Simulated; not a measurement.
## Structural relaxation of random alloy of the hcp Co-W line, x = 0.1562 (64 atoms)

Wanted: the relaxed structure of random alloy of the hcp Co-W line, x = 0.1562 (64 atoms) and its electronic structure.

Main program and level: unnamed code; Kohn-Sham DFT, PBE, PAW (set soft_2), plane waves.

### 1. Set-up

The cell holds 64 atoms: 54 Co and 10 W. Cell: a = 10.141 Å, b = 10.141 Å, c = 8.331 Å, α = 90.0°, β = 90.0°, γ = 120.0°. It derives from Co (hcp Co-W) and W, repeated 4×4×2. Hcp Co-W: 64 atoms, 10 of 64 Co sites given to W at random, cell and internal coordinates interpolated linearly between the end members (Vegard's rule); not relaxed, displaced by a Gaussian of 0.02 Å. Lattice constants are starting values near those of PBE.

Limits known from the start: The host structure and its lattice constant were typed by rule, without a check against the phase diagram. No spin–orbit coupling is included, so levels derived from the heavy atoms are approximate.

### 2. Single point at the start

The forces at the start show how far the geometry lies from a minimum of this functional.

Contents of input.yaml:

```yaml
crystal:
  lattice:
    - [10.14096, 0.0, 0.0]
    - [-5.07048, 8.78233, 0.0]
    - [0.0, 0.0, 8.33144]
  atoms:
    - { symbol: Co, position: [0.00251, 0.99861, 0.99873], spin: 1.7 }
    - { symbol: W, position: [0.0822, 0.16864, 0.24448] }
    - { symbol: Co, position: [0.00257, 0.99827, 0.50077], spin: 1.7 }
    - { symbol: Co, position: [0.08451, 0.17, 0.74505], spin: 1.7 }
    - { symbol: Co, position: [0.99893, 0.24913, 0.00272], spin: 1.7 }
    - { symbol: Co, position: [0.08097, 0.41627, 0.24789], spin: 1.7 }
    - { symbol: Co, position: [0.00075, 0.25133, 0.49736], spin: 1.7 }
    - { symbol: Co, position: [0.08662, 0.41872, 0.75121], spin: 1.7 }
    - { symbol: W, position: [0.001, 0.49844, 0.9997] }
    - { symbol: Co, position: [0.08118, 0.66606, 0.25127], spin: 1.7 }
    - { symbol: Co, position: [0.99818, 0.4991, 0.49835], spin: 1.7 }
    - { symbol: W, position: [0.0809, 0.66514, 0.74997] }
    - { symbol: Co, position: [0.99806, 0.75053, 0.00398], spin: 1.7 }
    - { symbol: Co, position: [0.08458, 0.91623, 0.24787], spin: 1.7 }
    - { symbol: Co, position: [0.00045, 0.75385, 0.50012], spin: 1.7 }
    - { symbol: Co, position: [0.08229, 0.9171, 0.75504], spin: 1.7 }
    - { symbol: Co, position: [0.25094, 0.00141, 0.00072], spin: 1.7 }
    - { symbol: Co, position: [0.33134, 0.16406, 0.24916], spin: 1.7 }
    - { symbol: Co, position: [0.25026, 0.00134, 0.50201], spin: 1.7 }
    - { symbol: Co, position: [0.33549, 0.16732, 0.75212], spin: 1.7 }
    - { symbol: Co, position: [0.24994, 0.25285, 0.00123], spin: 1.7 }
    - { symbol: Co, position: [0.3333, 0.41778, 0.24982], spin: 1.7 }
    - { symbol: Co, position: [0.25396, 0.25346, 0.50525], spin: 1.7 }
    - { symbol: Co, position: [0.32893, 0.41338, 0.74879], spin: 1.7 }
    - { symbol: Co, position: [0.25131, 0.502, 0.00076], spin: 1.7 }
    - { symbol: W, position: [0.329, 0.66597, 0.25199] }
    - { symbol: Co, position: [0.25132, 0.50174, 0.49947], spin: 1.7 }
    - { symbol: Co, position: [0.33315, 0.66709, 0.75098], spin: 1.7 }
    - { symbol: Co, position: [0.25053, 0.75027, 0.99839], spin: 1.7 }
    - { symbol: Co, position: [0.33422, 0.91694, 0.25271], spin: 1.7 }
    - { symbol: Co, position: [0.25258, 0.75042, 0.4991], spin: 1.7 }
    - { symbol: Co, position: [0.33256, 0.91763, 0.75019], spin: 1.7 }
    - { symbol: Co, position: [0.49937, 0.0001, 0.99851], spin: 1.7 }
    - { symbol: Co, position: [0.5842, 0.16565, 0.25294], spin: 1.7 }
    - { symbol: W, position: [0.50147, 0.00135, 0.49737] }
    - { symbol: W, position: [0.58451, 0.16835, 0.74771] }
    - { symbol: Co, position: [0.49951, 0.25007, 0.9967], spin: 1.7 }
    - { symbol: Co, position: [0.58492, 0.41859, 0.24794], spin: 1.7 }
    - { symbol: Co, position: [0.4992, 0.24701, 0.49991], spin: 1.7 }
    - { symbol: Co, position: [0.58142, 0.41922, 0.75098], spin: 1.7 }
    - { symbol: Co, position: [0.49907, 0.49823, 0.00306], spin: 1.7 }
    - { symbol: Co, position: [0.5851, 0.66244, 0.25297], spin: 1.7 }
    - { symbol: Co, position: [0.50359, 0.50077, 0.49712], spin: 1.7 }
    - { symbol: Co, position: [0.58483, 0.66625, 0.74855], spin: 1.7 }
    - { symbol: Co, position: [0.4982, 0.75125, 0.0019], spin: 1.7 }
    - { symbol: Co, position: [0.5827, 0.91785, 0.24725], spin: 1.7 }
    - { symbol: Co, position: [0.50163, 0.75011, 0.49955], spin: 1.7 }
    - { symbol: Co, position: [0.58412, 0.91865, 0.7518], spin: 1.7 }
    - { symbol: Co, position: [0.7512, 0.00031, 0.00019], spin: 1.7 }
    - { symbol: Co, position: [0.83482, 0.1672, 0.25164], spin: 1.7 }
    - { symbol: W, position: [0.74662, 0.99446, 0.50249] }
    - { symbol: Co, position: [0.83815, 0.16767, 0.74976], spin: 1.7 }
    - { symbol: Co, position: [0.7496, 0.24973, 4.0e-05], spin: 1.7 }
    - { symbol: W, position: [0.83053, 0.41549, 0.24761] }
    - { symbol: Co, position: [0.75015, 0.24932, 0.50119], spin: 1.7 }
    - { symbol: Co, position: [0.83411, 0.41891, 0.75051], spin: 1.7 }
    - { symbol: Co, position: [0.75216, 0.49568, 0.99845], spin: 1.7 }
    - { symbol: Co, position: [0.83799, 0.67242, 0.2494], spin: 1.7 }
    - { symbol: Co, position: [0.74983, 0.49948, 0.5032], spin: 1.7 }
    - { symbol: Co, position: [0.83354, 0.66822, 0.74923], spin: 1.7 }
    - { symbol: W, position: [0.74785, 0.75071, 0.00121] }
    - { symbol: W, position: [0.83576, 0.91642, 0.24852] }
    - { symbol: Co, position: [0.75138, 0.75055, 0.50067], spin: 1.7 }
    - { symbol: Co, position: [0.83451, 0.91931, 0.75089], spin: 1.7 }
magnetization:
  spin_polarized: true
kpoints:
  mp_grid: { grid: [2, 2, 2] }
hamiltonian:
  xc: pbe
scf:
  occupations: { method: fermi_dirac, width: 0.1 }
  lower_state_search: "off"
output:
  forces: true
```

The run is started by

```
> dft run input.yaml --threads 6 --pin off --max-ram 76800MiB --backend cuda --events-out ev --progress --plain --runs-dir out
```

Numbers of over 12 decimals in the logs are rounded to 6 here.

The log of the run:

```text
Engine: dft, x86_64-unknown-linux-gnu
Pseudopotentials: kind: paw
Pseudopotential: Co, paw, valence charge 17, recommended cutoff 420 eV (normal), Co.paw
Pseudopotential: W, paw, valence charge 14, recommended cutoff 420 eV (normal), W.paw
[... 5 lines on functional and potentials left out ...]
device memory: the entry about to start is reckoned to put 21.9 GiB on a device that reports 78.1 GiB free
GPU FFT provider: cuFFT
GPU libraries: cuBLAS 13.8.2, cuFFT 12.4.0, cuSOLVER 12.3.4
Crystal: 64 atoms, lattice volume = 742.009 Å³
Basis set: ecut = 420 eV, 14439 PW (Γ), exchange–correlation on 144×144×120 points (8 copies of the dense FFT grid, shifted against one another)
Bands: 690, of which v1, the nominal top of the filled ones, is band 529 counted from 1 (528 counted from 0)
Symmetry: 1 space group operations
Space group: P1 (ITA 1), of the structure as read, at distance tolerance 9.1e-5 Å
Magnetic group: BNS 1.1 (UNI 1), of the structure as read, at distance tolerance 9.1e-5 Å
k-points: 8
[... 5 lines on functional and potentials left out ...]
Initial density: superposition of atomic densities (chi_scale 0.1, normalization cell, long waves kept (reshape's long-wave potential 0.27 eV rms))
Starting moments: Σ|m| = 91.8 μB on 54 of 64 sites
Initial wavefunctions: pseudopotential atomic-orbital guess
GPU buffer pool allocated for 311040 grid points (all kernels)
GPU transforms: local potential and band sums: pruned to the plane-wave sphere, on 72×72×60
Functional: x = pbe(κ = 0.804, μ = 0.219515), c = pbe(β = 0.066725)
SCF iter   1: F=—  HF=-380713.476087 eV  |F-HF|=—  |Δ(HF+E_count)|=         —  Δρ=1.81e-1 (↑7.52e-2 ↓1.81e-1)  dr2=1.14e3  dr2_m=3.35e1  M=52.775 μB ∫|m|=59.547 μB  β_m=0.30  ethr=3.10e-3  ⟨swp⟩=4.0  Hψ=32136  notcnv=0  defer=800
preconditioner: auto → Kerker (q_TF=auto, 2.894 Å⁻¹)  [metal: Δε(μ)=0.004 eV  Ē_g=7.831 eV  σ=0.100 eV  W_gap=0.01  n_scr=282 (ndim 8)  ℏωp=31.9 eV  f_vac=0.000  D(μ)=74.71/eV (n_scr^D=970)]
spin=Collinear: Kerker preconditioning applied to the charge; magnetization (m = ρ↑ − ρ↓) channel mixes plain (no charge-response kernel on spin).
SCF iter   2: F=—  HF=-380685.669319 eV  |F-HF|=—  |Δ(HF+E_count)|=    2.78e1  Δρ=1.92e-1 (↑1.21e-1 ↓1.92e-1)  dr2=6.50e2  dr2_m=2.67e1  M=54.639 μB ∫|m|=60.957 μB  β_m=0.30  ethr=3.10e-3  ⟨swp⟩=3.0  Hψ=22754  notcnv=0  defer=1531
SCF iter   3: F=—  HF=-380674.285679 eV  |F-HF|=—  |Δ(HF+E_count)|=    1.14e1  Δρ=1.44e-1 (↑8.77e-2 ↓1.44e-1)  dr2=7.06e2  dr2_m=1.19e1  M=54.603 μB ∫|m|=62.563 μB  β_m=0.30  ethr=3.10e-3  ⟨swp⟩=3.0  Hψ=22796  notcnv=0  defer=1336
SCF iter   4: F=—  HF=-380657.138140 eV  |F-HF|=—  |Δ(HF+E_count)|=    1.71e1  Δρ=2.94e-2 (↑2.94e-2 ↓2.82e-2)  dr2=5.24e1  dr2_m=1.90e0  M=57.938 μB ∫|m|=66.935 μB  β_m=0.30  ethr=3.10e-3  ⟨swp⟩=3.7  Hψ=15758  notcnv=0  defer=1339
SCF iter   5: F=—  HF=-380657.877828 eV  |F-HF|=—  |Δ(HF+E_count)|=   7.40e-1  Δρ=8.59e-2 (↑4.88e-2 ↓8.59e-2)  dr2=1.27e2  dr2_m=4.19e0  M=59.286 μB ∫|m|=68.167 μB  β_m=0.30  ethr=3.10e-3  ⟨swp⟩=2.7  Hψ=14263  notcnv=0  defer=1326
SCF iter   6: F=—  HF=-380654.987732 eV  |F-HF|=—  |Δ(HF+E_count)|=    2.89e0  Δρ=2.77e-2 (↑1.67e-2 ↓2.77e-2)  dr2=6.54e0  dr2_m=2.21e0  M=60.383 μB ∫|m|=70.082 μB  β_m=0.30  ethr=3.10e-3  ⟨swp⟩=2.3  Hψ=11741  notcnv=0  defer=1326
SCF iter   7: F=—  HF=-380655.033929 eV  |F-HF|=—  |Δ(HF+E_count)|=   4.62e-2  Δρ=2.24e-2 (↑1.33e-2 ↓2.24e-2)  dr2=2.18e0  dr2_m=1.73e0  M=60.200 μB ∫|m|=70.396 μB  β_m=0.30  ethr=6.18e-4  ⟨swp⟩=2.3  Hψ=11087  notcnv=0  defer=1318
SCF iter   8: F=—  HF=-380655.220539 eV  |F-HF|=—  |Δ(HF+E_count)|=   1.87e-1  Δρ=1.62e-2 (↑1.62e-2 ↓1.18e-2)  dr2=3.92e0  dr2_m=9.49e-1  M=59.392 μB ∫|m|=70.087 μB  β_m=0.30  ethr=2.06e-4  ⟨swp⟩=2.6  Hψ=19616  notcnv=0  defer=1318
SCF iter   9: F=—  HF=-380655.141000 eV  |F-HF|=—  |Δ(HF+E_count)|=   7.95e-2  Δρ=1.35e-2 (↑1.35e-2 ↓1.35e-2)  dr2=7.72e-1  dr2_m=1.08e0  M=59.719 μB ∫|m|=70.651 μB  β_m=0.30  ethr=2.06e-4  ⟨swp⟩=1.9  Hψ=11542  notcnv=0  defer=1309
SCF iter  10: F=—  HF=-380655.192582 eV  |F-HF|=—  |Δ(HF+E_count)|=   5.16e-2  Δρ=1.25e-2 (↑1.09e-2 ↓1.25e-2)  dr2=1.40e-1  dr2_m=9.09e-1  M=59.907 μB ∫|m|=71.025 μB  β_m=0.30  ethr=7.30e-5  ⟨swp⟩=1.1  Hψ=10495  notcnv=0  defer=1304
[...]
spin-set hold released at iteration 11 (site moments contracting): the magnetisation degrees of freedom join the quasi-Newton model from the next iteration; the mixer history was flushed
[...]
SCF iter  37: F=—  HF=-380655.444962 eV  |F-HF|=—  |Δ(HF+E_count)|=   6.26e-7  Δρ=3.23e-5 (↑1.15e-5 ↓3.23e-5)  dr2=1.54e-5  dr2_m=1.08e-6  M=59.942 μB ∫|m|=71.823 μB  β_m=0.30  ethr=2.75e-10  ⟨swp⟩=2.0  Hψ=18230  notcnv=0  defer=1304  recentre
SCF iter  38: F=—  HF=-380655.444962 eV  |F-HF|=—  |Δ(HF+E_count)|=   1.95e-7  Δρ=2.54e-5 (↑1.27e-5 ↓2.54e-5)  dr2=7.52e-6  dr2_m=7.52e-7  M=59.942 μB ∫|m|=71.823 μB  β_m=0.23  ethr=2.75e-10  ⟨swp⟩=2.0  Hψ=17805  notcnv=0  defer=1304
SCF iter  39: F=—  HF=-380655.444962 eV  |F-HF|=—  |Δ(HF+E_count)|=   9.58e-8  Δρ=1.61e-5 (↑8.30e-6 ↓1.61e-5)  dr2=3.74e-6  dr2_m=3.13e-7  M=59.942 μB ∫|m|=71.823 μB  β_m=0.20  ethr=2.75e-10  ⟨swp⟩=2.0  Hψ=13008  notcnv=0  defer=1304
SCF iter  40: F=—  HF=-380655.444962 eV  |F-HF|=—  |Δ(HF+E_count)|=   1.42e-7  Δρ=8.36e-6 (↑4.32e-6 ↓8.36e-6)  dr2=8.03e-7  dr2_m=1.24e-7  M=59.942 μB ∫|m|=71.823 μB  β_m=0.21  ethr=2.75e-10  ⟨swp⟩=1.0  Hψ=9736  notcnv=0  defer=1304
SCF iter  41: F=—  HF=-380655.444962 eV  |F-HF|=—  |Δ(HF+E_count)|=  9.90e-10  Δρ=4.40e-6 (↑3.56e-6 ↓4.40e-6)  dr2=1.87e-7  dr2_m=6.77e-8  M=59.942 μB ∫|m|=71.823 μB  β_m=0.33  ethr=7.59e-11  ⟨swp⟩=1.0  Hψ=9736  notcnv=0  defer=1304
SCF iter  42: F=—  HF=-380655.444962 eV  |F-HF|=—  |Δ(HF+E_count)|=   3.30e-8  Δρ=7.48e-6 (↑4.37e-6 ↓7.48e-6)  dr2=7.46e-7  dr2_m=8.39e-8  M=59.942 μB ∫|m|=71.823 μB  β_m=0.30  ethr=1.77e-11  ⟨swp⟩=2.1  Hψ=18147  notcnv=0  defer=1304  recentre
SCF iter  43: F=—  HF=-380655.444962 eV  |F-HF|=—  |Δ(HF+E_count)|=   1.64e-8  Δρ=4.96e-6 (↑2.81e-6 ↓4.96e-6)  dr2=2.50e-7  dr2_m=5.32e-8  M=59.942 μB ∫|m|=71.823 μB  β_m=0.35  ethr=1.77e-11  ⟨swp⟩=2.0  Hψ=13692  notcnv=0  defer=1304
SCF iter  44: F=—  HF=-380655.444962 eV  |F-HF|=—  |Δ(HF+E_count)|=   3.41e-8  Δρ=8.08e-6 (↑4.27e-6 ↓8.08e-6)  dr2=9.96e-7  dr2_m=4.13e-8  M=59.942 μB ∫|m|=71.823 μB  β_m=0.25  ethr=1.77e-11  ⟨swp⟩=2.0  Hψ=12840  notcnv=0  defer=1304  recentre
SCF iter  45: F=—  HF=-380655.444962 eV  |F-HF|=—  |Δ(HF+E_count)|=   2.75e-8  Δρ=2.98e-6 (↑1.77e-6 ↓2.98e-6)  dr2=1.12e-7  dr2_m=1.36e-8  M=59.942 μB ∫|m|=71.823 μB  β_m=0.21  ethr=1.77e-11  ⟨swp⟩=2.0  Hψ=14860  notcnv=0  defer=1304
SCF iter  46: F=-380655.444962 eV  HF=-380655.444962 eV  |F-HF|=2.97e-8  |Δ(HF+E_count)|=   3.55e-9  Δρ=1.88e-6 (↑1.25e-6 ↓1.88e-6)  dr2=3.62e-8  dr2_m=8.67e-9  M=59.942 μB ∫|m|=71.823 μB  ethr=9.45e-12  ⟨swp⟩=2.0  Hψ=19671  notcnv=0
SCF 1 converged in 46 iterations: F = -380655.444962 eV  dr2 = 3.62e-8
  greatest PAW one-centre occupation: 1.001 electrons in one spin orbital (limit 2), on the Co atom at site 3 (counted from 0), in its partial waves of l = 1
SCF converged after 46 iterations
Magnetization: 59.9418 μB (558.9709 up, 499.0291 down)
Absolute magnetization: 71.8425 μB (∫|ρ↑−ρ↓|, with the PAW one-centre terms)
Spin contamination: 2.0922 ħ² per cell (⟨S²⟩ above its minimum at these occupations)
Per-site moments (μB) at R_I (Å): [(1.001952, 1.021188), (-0.209393, 1.020939), (1.081436, 1.018042), (1.765548, 1.020357), (1.131844, 1.020939), [...]
Free energy (F): -380655.444962 eV
Harris-Foulkes:  -380655.444962 eV  (|F-HF|=2.97e-8)
Internal energy: -380653.034025 eV  (E = F + TS)
E sigma→0 (E₀):  -380654.239493 eV
Entropy (-TS):   -2.410936 eV (-37.671 meV/atom)
Fermi energy:    19.499448 eV
--- Per-component energies (eV) ---
  E_band       = -13613.354389
  E_kinetic    = 29046.600255
  E_local      = -163282.983573  (includes V_loc(G=0)·N_el)
  E_nonlocal   = 24510.840214
  E_hartree    = 68610.359984
  E_xc         = -11267.357680
  E_vxc        = -13483.988721  (∫ρ·V_xc dr)
  E_paw        = -167434.052177  (= ΣΔE_a)
  E_vpaw       = -27624.556432  (= ΣTr[D̂ρ^β])
  E_aug_tail   = 0.003483  (compensation charges beyond the density's cutoff)
  E_ewald      = -160836.444531
  E_smearing   = -2.410936  (= −TS)
  E_closure    = 0.000000  (closes the sum)
  Σ components = -380655.444962   (vs F -380655.444962, Δ=0.00e0)
--- Forces (eV/Å), atoms counted from 1 ---
  atom   1  Co     0.35836171     0.48913533    -0.73585349
  atom   2  W      1.09412796     1.56592830     0.65896200
  atom   3  Co     0.40964036     0.20398643     0.60263092
  atom   4  Co     0.01346833    -0.18715007     0.20351341
  atom   5  Co    -0.03546576    -0.32728077    -0.60557918
  atom   6  Co     0.35978977    -0.05890209     0.52468885
  atom   7  Co    -0.03843941     0.37595288     0.39131334
  atom   8  Co     0.31732533    -0.63033056    -0.54274517
  atom   9  W      0.59928692     0.01121049     0.09603677
  atom  10  Co    -0.24372797     0.82416732     0.24536827
  atom  11  Co     0.37806915    -0.05940160     0.09119219
  atom  12  W      0.12987570     1.16661860    -1.52755824
  atom  13  Co     0.17572725     0.35653150     0.09786657
  atom  14  Co     0.92128515    -0.33657686     0.08373038
[...]
atom  63  Co     0.20977773    -0.93702187     0.37655391
  atom  64  Co     0.31363914    -0.09702825     0.13550983
  max |Σ_I F_I| component: 1.78e-5 eV/Å
```

Wall time 15 s (1 × NVIDIA H100 80GB HBM3 with 6 threads of AMD EPYC 7R13 (Zen 3), shared host); peak memory 1.6 GiB.

That memory is the host's; the program planned up to 21.9 GiB on the GPU.

The run gave:

```yaml
free_energy: -380655.4450 eV
free_energy_per_atom: -5947.7413 eV/atom
scf_cycles: 46
r_m_s_force_component: 0.5621 eV/Å
longest_force: 2.903 eV/Å
fermi_energy: 19.5 eV
total_moment: 59.94 μB
absolute_moment: 71.84 μB
```

The r.m.s. force component of 0.56 eV/Å sets the starting point.

Length of the force by element:

```
element  coordination  atoms  mean length of the force (eV/Å)  spread   least  most
     Co           all     54                            0.620   0.254  0.0579  1.19
      W           all     10                             1.78   0.698   0.529  2.90
```

(Continued in part 2 of 4.)

[Logs are printed without paths, hosts, clocks, repeated set-up lines and the standing remarks that a program may print on its own settings, such as how far it seeks lower states.]

[Hosts, paths, dates, database ids (printed as entryN), source tags and the programs' standing remarks are cut or masked in the printed files.]
